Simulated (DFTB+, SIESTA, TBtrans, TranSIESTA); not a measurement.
# Green-function transport: pyrazine between two Au chains (relaxed at zero bias, lead layers held), part 2 of 3

Which level of theory is enough for the transmission of pyrazine between two Au chains (relaxed at zero bias, lead layers held)? The current runs along the third cell vector; the first and last atoms are layers of the leads.

SIESTA 5.4.2, TranSIESTA 5.4.2, TBtrans 5.4.2, DFTB+ 25.1 and DFTB+ 25.1, with a numpy script; PBE, numerical atomic orbitals (DZP), PseudoDojo norm-conserving files converted to PSML; other levels are named step by step (the session's first sound run).

So far, conductance (G₀): step 5 (T(E) at 0 V, case PBE, DZP) 0.00378. Also open channels of the lead: step 5 1.000.

## Step 6: Self-consistent junction under bias, bias 0.3 V

This step: PBE, numerical atomic orbitals (DZP), PseudoDojo norm-conserving files converted to PSML; open system by non-equilibrium Green functions (TranSIESTA 5.4.2).

The lower lead's level is set to +0.15 eV and the upper one's to -0.15 eV. The run starts from the density of the voltage before, since a large jump in bias often fails to converge.

DEV.fdf reads:

```
SystemLabel DEV
NumberOfAtoms 20
NumberOfSpecies 4
%block ChemicalSpeciesLabel
  1 79 Au
  2 7 N
  3 1 H
  4 6 C
%endblock ChemicalSpeciesLabel
LatticeConstant 1.0 Ang
%block LatticeVectors
  10.631471 0.000000 0.000000
  0.000000 9.000000 0.000000
  0.000000 0.000000 30.255650
%endblock LatticeVectors
AtomicCoordinatesFormat Ang
%block AtomicCoordinatesAndAtomicSpecies
  5.315735 4.500000 1.300000 1
  5.315735 4.500000 3.900000 1
  5.315735 4.500000 6.500000 1
  5.315735 4.500000 9.111852 1
  5.315735 4.500000 11.630557 1
  5.315736 4.500001 13.706773 2
  7.420792 4.500003 13.844590 3
  3.210679 4.499997 13.844591 3
  4.153533 4.500000 14.427160 4
  6.477937 4.500002 14.427160 4
  4.153534 4.500002 15.828491 4
  6.477938 4.500000 15.828491 4
  3.210679 4.500005 16.411060 3
  7.420792 4.499998 16.411060 3
  5.315735 4.500001 16.548878 2
  5.315735 4.500000 18.625093 1
  5.315735 4.500000 21.143798 1
  5.315735 4.500000 23.755650 1
  5.315735 4.500000 26.355650 1
  5.315735 4.500000 28.955650 1
%endblock AtomicCoordinatesAndAtomicSpecies
XC.Functional GGA
XC.Authors PBE
PAO.BasisSize DZP
PAO.EnergyShift 0.01 Ry
PAO.SplitNorm 0.15
Mesh.Cutoff 300 Ry
ElectronicTemperature 300 K
Spin non-polarized
MaxSCFIterations 120
SCF.MustConverge true
SCF.DM.Tolerance 0.002
SCF.H.Tolerance 0.03 eV
TS.SCF.DM.Tolerance 0.0001
TS.SCF.H.Tolerance 3.675e-04 Ry
SCF.Mixer.Method Pulay
SCF.Mixer.Weight 0.1
SCF.Mixer.History 4
WriteMullikenPop 1
%block kgrid.MonkhorstPack
  1 0 0 0.0
  0 1 0 0.0
  0 0 5 0.0
%endblock kgrid.MonkhorstPack
%block TS.Elecs
  Left
  Right
%endblock TS.Elecs
%block TS.Elec.Left
  HS ELEC.TSHS
  DM-init bulk
  chemical-potential Left
  semi-inf-direction -A3
  electrode-position 1
  bulk true
  Eta 0.0001 eV
  Out-of-core true
  tbt.Out-of-core false
%endblock TS.Elec.Left
%block TS.Elec.Right
  HS ELEC.TSHS
  DM-init bulk
  chemical-potential Right
  semi-inf-direction +A3
  electrode-position end -1
  bulk true
  Eta 0.0001 eV
  Out-of-core true
  tbt.Out-of-core false
%endblock TS.Elec.Right
%block TS.ChemPots
  Left
  Right
%endblock TS.ChemPots
%block TS.ChemPot.Left
  mu V/2
  contour.eq
    begin
      C-Left
      T-Left
    end
%endblock TS.ChemPot.Left
%block TS.Contour.C-Left
  part circle
  from -130.0 eV + V/2 to -10 kT + V/2
  points 40
  method g-legendre
%endblock TS.Contour.C-Left
%block TS.Contour.T-Left
  part tail
  from prev to inf
  points 10
  method g-fermi
%endblock TS.Contour.T-Left
%block TS.ChemPot.Right
  mu -V/2
  contour.eq
    begin
      C-Right
      T-Right
    end
%endblock TS.ChemPot.Right
%block TS.Contour.C-Right
  part circle
  from -130.0 eV - V/2 to -10 kT - V/2
  points 40
  method g-legendre
%endblock TS.Contour.C-Right
%block TS.Contour.T-Right
  part tail
  from prev to inf
  points 10
  method g-fermi
%endblock TS.Contour.T-Right
TS.Elecs.Neglect.Principal true
TS.Contours.Eq.Pole 2.5 eV
%block TS.Contours.nEq
  neq
%endblock TS.Contours.nEq
%block TS.Contour.nEq.neq
  part line
  from -|V|/2 - 5 kT to |V|/2 + 5 kT
  delta 0.02 eV
  method mid-rule
%endblock TS.Contour.nEq.neq
SaveElectrostaticPotential true
DM.UseSaveDM true
SolutionMethod transiesta
TS.Voltage 0.3 eV
TS.SCF.dQ.Converge false
TS.Contours.nEq.Eta 0.005 eV
```

Command:

```
> OMP_NUM_THREADS=1 mpirun -n 2 siesta DEV.fdf > dzp.scf0.3.out
```

Wall time 16 s (2 MPI ranks of AMD EPYC 9R45, shared host); peak memory 0.84 GiB.

Numbers from this step:

* excess charge of the open region: -0.106 e

Electrostatic, mean over the points within 1.5 Å of the atoms' projections. Table of potential energy less that at 0 V, bias 0.3 V by z:

```
z (Å)  potential energy less that at 0 V, bias 0.3 V (eV)
    0                                               0.150
    1                                               0.145
    2                                               0.141
    3                                               0.136
    4                                               0.132
    5                                               0.128
    6                                               0.126
    7                                               0.125
    8                                               0.118
    9                                               0.117
   10                                               0.119
   11                                              0.0998
   12                                              0.0711
   13                                              0.0532
   14                                              0.0300
   15                                              0.0176
   16                                              6.1e-4
   17                                             -0.0241
   18                                             -0.0528
   19                                             -0.0819
   20                                              -0.119
   21                                              -0.122
   22                                              -0.114
   23                                              -0.123
   24                                              -0.124
   25                                              -0.127
   26                                              -0.131
   27                                              -0.136
   28                                              -0.140
   29                                              -0.145
   30                                              -0.150
```

The open region is not held to a fixed charge; it ends 0.11 electron under neutrality, which is much: levels can be shifted.

## Step 7: Transmission and current under bias, bias 0.3 V

This step: PBE, numerical atomic orbitals (DZP), PseudoDojo norm-conserving files converted to PSML; open system by non-equilibrium Green functions (TBtrans 5.4.2).

The transmission is formed anew from the Hamiltonian under bias, and the current is its integral weighted by the difference of the leads' Fermi functions.

TBT.fdf reads:

```
TS.Voltage 0.3 eV
%block TBT.k
  1 0 0 0.0
  0 1 0 0.0
  0 0 1 0.0
%endblock TBT.k
%block TBT.Contour.line
  from -2.0125 eV to 2.0125 eV
  delta 0.025 eV
  method mid-rule
%endblock TBT.Contour.line
TBT.T.Bulk true
TBT.DOS.Gf true
TBT.T.Eig 3
TBT.Elecs.Eta 0.0001 eV
TBT.DOS.A true
TBT.Current.Orb true
%include DEV.fdf
```

Command:

```
> OMP_NUM_THREADS=1 mpirun -n 2 tbtrans TBT.fdf > dzp.tbt0.3.out
```

Wall time 1.7 s (2 MPI ranks); peak memory 0.23 GiB.

This step gave:

- transmission at the Fermi level: 6.71e-4
- current: 4.15e-8 A, both spins

One spin; bias 0.3 V. Table of transmission by energy, zero at the mean Fermi level:

energy (eV), log10 transmission and a bar from the least value:
```
   -2.000       -0.6 ###########################
   -1.925       -0.3 ##############################
   -1.800       -0.3 ##############################
   -1.750       -0.3 ##############################
   -1.600       -0.6 ###########################
   -1.400       -1.0 #######################
   -1.200       -1.0 ########################
   -1.000       -1.0 ########################
   -0.800       -1.0 ########################
   -0.600       -1.0 #######################
   -0.400       -1.1 #######################
   -0.200       -1.5 ###################
    0.000       -3.2 ###
    0.200       -3.5 
    0.400       -3.0 ####
    0.600       -2.8 ######
    0.800       -2.7 #######
    1.000       -2.6 ########
    1.200       -2.5 #########
    1.400       -2.4 ##########
    1.600       -2.3 ###########
    1.800       -2.3 ###########
    2.000       -2.2 ############
```

The current is 41.5 nA for both spins, so I/V is 0.00178 G0. TBtrans prints one spin, half of that.

## Step 8: The open system under bias, bias 0.6 V

This step: PBE, numerical atomic orbitals (DZP), PseudoDojo norm-conserving files converted to PSML; open system by non-equilibrium Green functions (TranSIESTA 5.4.2).

The bias moves on to 0.6 V from the last converged density.

Edit DEV.fdf of step 6 so:

```diff
@@ -145,3 +145,3 @@
 SolutionMethod transiesta
-TS.Voltage 0.3 eV
+TS.Voltage 0.6 eV
 TS.SCF.dQ.Converge false
```

Command:

```
> OMP_NUM_THREADS=1 mpirun -n 2 siesta DEV.fdf > dzp.scf0.6.out
```

Run time: 15 s. Hardware: 2 MPI ranks; peak memory 0.86 GiB.

Electrostatic, mean over the points within 1.5 Å of the atoms' projections. Potential energy less that at 0 V, bias 0.6 V against z:

```
z (Å)  potential energy less that at 0 V, bias 0.6 V (eV)
    0                                               0.300
    1                                               0.291
    2                                               0.282
    3                                               0.273
    4                                               0.265
    5                                               0.259
    6                                               0.254
    7                                               0.254
    8                                               0.239
    9                                               0.235
   10                                               0.240
   11                                               0.208
   12                                               0.158
   13                                               0.129
   14                                              0.0913
   15                                              0.0683
   16                                              0.0333
   17                                             -0.0227
   18                                             -0.0901
   19                                              -0.155
   20                                              -0.237
   21                                              -0.248
   22                                              -0.228
   23                                              -0.244
   24                                              -0.246
   25                                              -0.253
   26                                              -0.261
   27                                              -0.271
   28                                              -0.280
   29                                              -0.290
   30                                              -0.299
```

The open region is not held to a fixed charge; it ends 0.10 electron under neutrality, which is much: levels can be shifted.

## Step 9: Transmission and current under bias, bias 0.6 V

This step: PBE, numerical atomic orbitals (DZP), PseudoDojo norm-conserving files converted to PSML; open system by non-equilibrium Green functions (TBtrans 5.4.2).

Edit TBT.fdf of step 7 so:

```diff
@@ -1,2 +1,2 @@
-TS.Voltage 0.3 eV
+TS.Voltage 0.6 eV
 %block TBT.k
```

Command:

```
> OMP_NUM_THREADS=1 mpirun -n 2 tbtrans TBT.fdf > dzp.tbt0.6.out
```

Wall time 1.7 s (2 MPI ranks); peak memory 0.23 GiB.

One spin; bias 0.6 V. Transmission against energy, zero at the mean Fermi level:

energy (eV), log10 transmission and a bar from the least value:
```
   -2.000       -0.6 ##########################
   -1.900       -0.5 ##########################
   -1.850       -0.1 ##############################
   -1.800       -0.4 ############################
   -1.700       -0.5 ###########################
   -1.600       -0.8 ########################
   -1.500       -1.0 #######################
   -1.400       -1.0 #######################
   -1.300       -0.9 #######################
   -1.200       -1.0 #######################
   -1.100       -1.0 #######################
   -1.000       -1.0 #######################
   -0.900       -1.0 #######################
   -0.800       -1.0 #######################
   -0.700       -1.0 #######################
   -0.600       -1.0 #######################
   -0.500       -1.1 ######################
   -0.400       -1.3 #####################
   -0.300       -2.4 #############
   -0.200       -2.6 ###########
   -0.100       -2.8 ##########
    0.000       -3.0 ########
    0.100       -3.2 ######
    0.200       -4.0 
    0.300       -3.4 #####
    0.400       -3.1 #######
    0.500       -3.0 ########
    0.600       -2.9 #########
    0.700       -2.8 #########
    0.800       -2.7 ##########
    0.900       -2.7 ##########
    1.000       -2.6 ###########
    1.100       -2.6 ###########
    1.200       -2.5 ###########
    1.300       -2.5 ############
    1.400       -2.4 ############
    1.500       -2.4 ############
    1.600       -2.4 #############
    1.700       -2.3 #############
    1.800       -2.3 #############
    1.900       -2.3 ##############
    2.000       -2.2 ##############
```

The current is 91.2 nA for both spins, so I/V is 0.00196 G0. TBtrans prints one spin, half of that.

## Step 10: The open system under bias, bias 0.9 V

This step: PBE, numerical atomic orbitals (DZP), PseudoDojo norm-conserving files converted to PSML; open system by non-equilibrium Green functions (TranSIESTA 5.4.2).

The bias moves on to 0.9 V from the last converged density.

Edit DEV.fdf of step 8 so:

```diff
@@ -145,3 +145,3 @@
 SolutionMethod transiesta
-TS.Voltage 0.6 eV
+TS.Voltage 0.9 eV
 TS.SCF.dQ.Converge false
```

Command:

```
> OMP_NUM_THREADS=1 mpirun -n 2 siesta DEV.fdf > dzp.scf0.9.out
```

Run time: 19 s. Hardware: 2 MPI ranks; peak memory 0.87 GiB.

Electrostatic, mean over the points within 1.5 Å of the atoms' projections. The potential energy less that at 0 V, bias 0.9 V by z:

```
z (Å)  potential energy less that at 0 V, bias 0.9 V (eV)
    0                                               0.450
    1                                               0.437
    2                                               0.424
    3                                               0.412
    4                                               0.401
    5                                               0.392
    6                                               0.386
    7                                               0.387
    8                                               0.367
    9                                               0.358
   10                                               0.366
   11                                               0.328
   12                                               0.267
   13                                               0.236
   14                                               0.193
   15                                               0.161
   16                                               0.106
   17                                             0.00995
   18                                              -0.109
   19                                              -0.217
   20                                              -0.354
   21                                              -0.376
   22                                              -0.341
   23                                              -0.363
   24                                              -0.366
   25                                              -0.377
   26                                              -0.391
   27                                              -0.406
   28                                              -0.421
   29                                              -0.435
   30                                              -0.449
```

The open region is not held to a fixed charge; it ends 0.098 electron under neutrality, which can shift levels.

## Step 11: Transmission and current under bias, bias 0.9 V

This step: PBE, numerical atomic orbitals (DZP), PseudoDojo norm-conserving files converted to PSML; open system by non-equilibrium Green functions (TBtrans 5.4.2).

Edit TBT.fdf of step 9 so:

```diff
@@ -1,2 +1,2 @@
-TS.Voltage 0.6 eV
+TS.Voltage 0.9 eV
 %block TBT.k
```

Command:

```
> OMP_NUM_THREADS=1 mpirun -n 2 tbtrans TBT.fdf > dzp.tbt0.9.out
```

Wall time 1.7 s (2 MPI ranks); peak memory 0.23 GiB.

One spin; bias 0.9 V. Transmission against energy, zero at the mean Fermi level:

energy (eV), log10 transmission and a bar from the least value:
```
   -2.000       -0.6 #############################
   -1.900       -0.5 ##############################
   -1.850       -0.5 ##############################
   -1.800       -0.5 #############################
   -1.725       -0.6 #############################
   -1.700       -0.7 ###########################
   -1.600       -1.0 #########################
   -1.500       -1.0 #########################
   -1.400       -0.8 ###########################
   -1.375       -0.8 ###########################
   -1.300       -0.8 ###########################
   -1.200       -0.9 ##########################
   -1.100       -1.0 #########################
   -1.000       -1.0 #########################
   -0.900       -1.0 #########################
   -0.800       -1.0 ########################
   -0.700       -1.1 ########################
   -0.600       -1.2 #######################
   -0.500       -1.4 #####################
   -0.400       -2.2 #############
   -0.300       -2.4 ###########
   -0.200       -2.5 #########
   -0.100       -2.7 ########
    0.000       -2.9 ######
    0.100       -3.0 #####
    0.200       -3.2 ###
    0.300       -3.5 
    0.400       -3.4 
    0.500       -3.1 ###
    0.600       -3.0 #####
    0.700       -2.9 ######
    0.800       -2.8 #######
    0.900       -2.7 #######
    1.000       -2.7 ########
    1.100       -2.6 ########
    1.200       -2.6 #########
    1.300       -2.5 #########
    1.400       -2.5 ##########
    1.500       -2.4 ##########
    1.600       -2.4 ###########
    1.700       -2.4 ###########
    1.800       -2.3 ###########
    1.900       -2.3 ############
    2.000       -2.3 ############
```

The current is 0.182 μA for both spins, so I/V is 0.00260 G0. TBtrans prints one spin, half of that.

## Step 12: The I-V curve

This step: PBE, numerical atomic orbitals (DZP), PseudoDojo norm-conserving files converted to PSML; open system by non-equilibrium Green functions (SIESTA post-processed).

The currents of all voltages are gathered, beside the estimate that a fixed zero-bias T(E) would give.

Current through one cell, both spins against bias:

```
bias (V)  self-consistent (μA)  from the zero-bias transmission (μA)
   0.000                     0                                     0
   0.300                0.0415                                 0.265
   0.600                0.0912                                 0.949
   0.900                 0.182                                  1.89
```

## Step 13: Self-consistent junction, 0 V, case basis SZ

This step: PBE, numerical atomic orbitals (SZ), PseudoDojo norm-conserving files converted to PSML; open system by non-equilibrium Green functions (TranSIESTA 5.4.2).

Changed here: basis SZ. A smaller basis is cheaper as a rule and a larger one more complete; the conductance shows what that is worth. The electrode was run again at this level first.

Edit DEV.fdf of step 10 so:

```diff
@@ -40,3 +40,3 @@
 XC.Authors PBE
-PAO.BasisSize DZP
+PAO.BasisSize SZ
 PAO.EnergyShift 0.01 Ry
@@ -46,3 +46,3 @@
 Spin non-polarized
-MaxSCFIterations 120
+MaxSCFIterations 200
 SCF.MustConverge true
@@ -51,6 +51,6 @@
 TS.SCF.DM.Tolerance 0.0001
-TS.SCF.H.Tolerance 3.675e-04 Ry
+TS.SCF.H.Tolerance 2.205e-04 Ry
 SCF.Mixer.Method Pulay
 SCF.Mixer.Weight 0.1
-SCF.Mixer.History 4
+SCF.Mixer.History 10
 WriteMullikenPop 1
@@ -145,3 +145,3 @@
 SolutionMethod transiesta
-TS.Voltage 0.9 eV
+TS.Voltage 0 eV
 TS.SCF.dQ.Converge false
```

Command:

```
> OMP_NUM_THREADS=1 mpirun -n 2 siesta DEV.fdf > szp.scf0.out
```

Run time: 42 s. Hardware: 2 MPI ranks; peak memory 0.77 GiB.

Numbers from this step:

```yaml
orbitals: 128
excess_charge_of_the_open_region: -6.90e-4 e
```

The open region is not held to a fixed charge; it ends 6.9e-4 electron under neutrality, which is small. The largest force on an atom between the electrode layers and over 3 Å from them is 5.6 eV/Å.

## Step 14: Transmission at zero bias, case basis SZ

This step: PBE, numerical atomic orbitals (SZ), PseudoDojo norm-conserving files converted to PSML; open system by non-equilibrium Green functions (TBtrans 5.4.2).

Edit TBT.fdf of step 11 so:

```diff
@@ -1,2 +1,2 @@
-TS.Voltage 0.9 eV
+TS.Voltage 0 eV
 %block TBT.k
```

Command:

```
> OMP_NUM_THREADS=1 mpirun -n 2 tbtrans TBT.fdf > szp.tbt0.out
```

It took 0.86 s on 2 MPI ranks; peak memory 0.24 GiB.

One spin. The transmission by energy, zero at the Fermi level:

```
energy (eV)  transmission
     -2.000         0.336
     -1.800         0.630
     -1.750         0.655
     -1.600         0.150
     -1.400         0.115
     -1.200         0.136
     -1.000         0.153
     -0.800         0.165
     -0.600         0.174
     -0.425         0.177
     -0.400         0.177
     -0.200         0.157
      0.000        4.4e-6
      0.200        2.9e-4
      0.400        7.8e-4
      0.600       0.00129
      0.800       0.00184
      1.000       0.00246
      1.200       0.00316
      1.400       0.00398
      1.600       0.00496
      1.800       0.00612
      2.000       0.00751
```

The conductance is 0.00948 G0, 2.5 times that of the case PBE, DZP. That is a thermal mean; T at the Fermi level itself gives 4.4e-6 G0.

[end of part 2 of 3]

[Logs are printed without paths, hosts, clocks, repeated set-up lines and the standing remarks that a program may print on its own settings, such as how far it seeks lower states.]

[Hosts, paths, dates, database ids (printed as entryN), source tags and the programs' standing remarks are cut or masked in the printed files.]
